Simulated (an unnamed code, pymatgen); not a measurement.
# Simulating diffraction from LuHg3

Aim: the powder lines of LuHg3, from the structure by a short script. A made-up structure: cell and coordinates come from a PBE relaxation of a made-up starting structure.

Library: pymatgen 2026.9.24; kinematic powder neutron diffraction, constant wavelength, bound coherent scattering lengths of natural elements, Lorentz factor 1/(sin² θ cos θ), nuclear scattering alone.

## Run 1: neutrons of λ = 1.594 Å

sample.cif:

```cif
data_sample
_cell_length_a 7.20335
_cell_length_b 7.20335
_cell_length_c 7.20335
_cell_angle_alpha 90.0000
_cell_angle_beta 90.0000
_cell_angle_gamma 90.0000
_space_group_name_H-M_alt 'P 1'
_space_group_IT_number 1
loop_
_space_group_symop_operation_xyz
  'x,y,z'
loop_
_atom_site_label
_atom_site_type_symbol
_atom_site_fract_x
_atom_site_fract_y
_atom_site_fract_z
_atom_site_occupancy
  Hg1 Hg 0.250000 0.250000 0.750000 1
  Hg2 Hg 0.500000 0.000000 0.000000 1
  Hg3 Hg 0.250000 0.750000 0.750000 1
  Hg4 Hg 0.250000 0.750000 0.250000 1
  Hg5 Hg 0.500000 0.500000 0.500000 1
  Hg6 Hg 0.250000 0.250000 0.250000 1
  Hg7 Hg 0.750000 0.250000 0.250000 1
  Hg8 Hg 0.000000 0.000000 0.500000 1
  Hg9 Hg 0.750000 0.750000 0.250000 1
  Hg10 Hg 0.750000 0.750000 0.750000 1
  Hg11 Hg 0.000000 0.500000 0.000000 1
  Hg12 Hg 0.750000 0.250000 0.750000 1
  Lu1 Lu 0.000000 0.000000 0.000000 1
  Lu2 Lu 0.000000 0.500000 0.500000 1
  Lu3 Lu 0.500000 0.000000 0.500000 1
  Lu4 Lu 0.500000 0.500000 0.000000 1
```

File run.py:

```python
from pymatgen.analysis.diffraction.neutron import NDCalculator
from pymatgen.core import Structure

s = Structure.from_file("sample.cif")
print(s.composition.formula, "|", len(s), "sites | density %.3f g/cm^3" % s.density)
calc = NDCalculator(wavelength=1.594, debye_waller_factors={"Hg": 0.25, "Lu": 0.28})
pat = calc.get_pattern(s, two_theta_range=(0, 90))
print("two_theta,d_spacing,intensity,reflections")
for tt, d, i, hkls in zip(pat.x, pat.d_hkls, pat.y, pat.hkls):
    if i < 1:
        continue
    print(f"{tt:.3f},{d:.4f},{i:.2f}," + " ".join("(" + " ".join(map(str, h["hkl"])) + ")x%d" % h["multiplicity"] for h in hkls))
```

```console
$ python run.py
```

```text
Lu4 Hg12 | 16 sites | density 13.803 g/cm^3
two_theta,d_spacing,intensity,reflections
22.097,4.1589,2.56,(1 1 1)x8
25.569,3.6017,1.44,(2 0 0)x6
36.474,2.5468,100.00,(2 2 0)x12
43.057,2.1719,2.17,(3 1 1)x24
52.536,1.8008,25.96,(4 0 0)x6
57.669,1.6526,1.31,(3 3 1)x24
59.314,1.6107,1.25,(4 2 0)x24
65.645,1.4704,72.44,(4 2 2)x24
70.188,1.3863,1.30,(5 1 1)x24 (3 3 3)x8
77.495,1.2734,28.70,(4 4 0)x12
81.775,1.2176,1.60,(5 3 1)x48
88.817,1.1389,49.16,(6 2 0)x24
```

It took 1.1 s on 4 threads of Arm Neoverse V2, with other jobs on the host, peak memory 0.16 GiB.

12 lines are printed; the strongest is 220 at 36.47° (d = 2.547 Å).

**Reading.** The cell of run 1 is cubic, Fm-3m. All indices obey h, k, l all odd or all even, so the lattice is face-centred (F). The space group sets no further condition on zones or rows. Absences alone leave F23, Fm-3, F432, F-43m and Fm-3m; intensities must choose among them.

[Logs are printed without paths, hosts, clocks, repeated set-up lines and the standing remarks that a program may print on its own settings, such as how far it seeks lower states.]

[A formula made up here can match a known compound.]
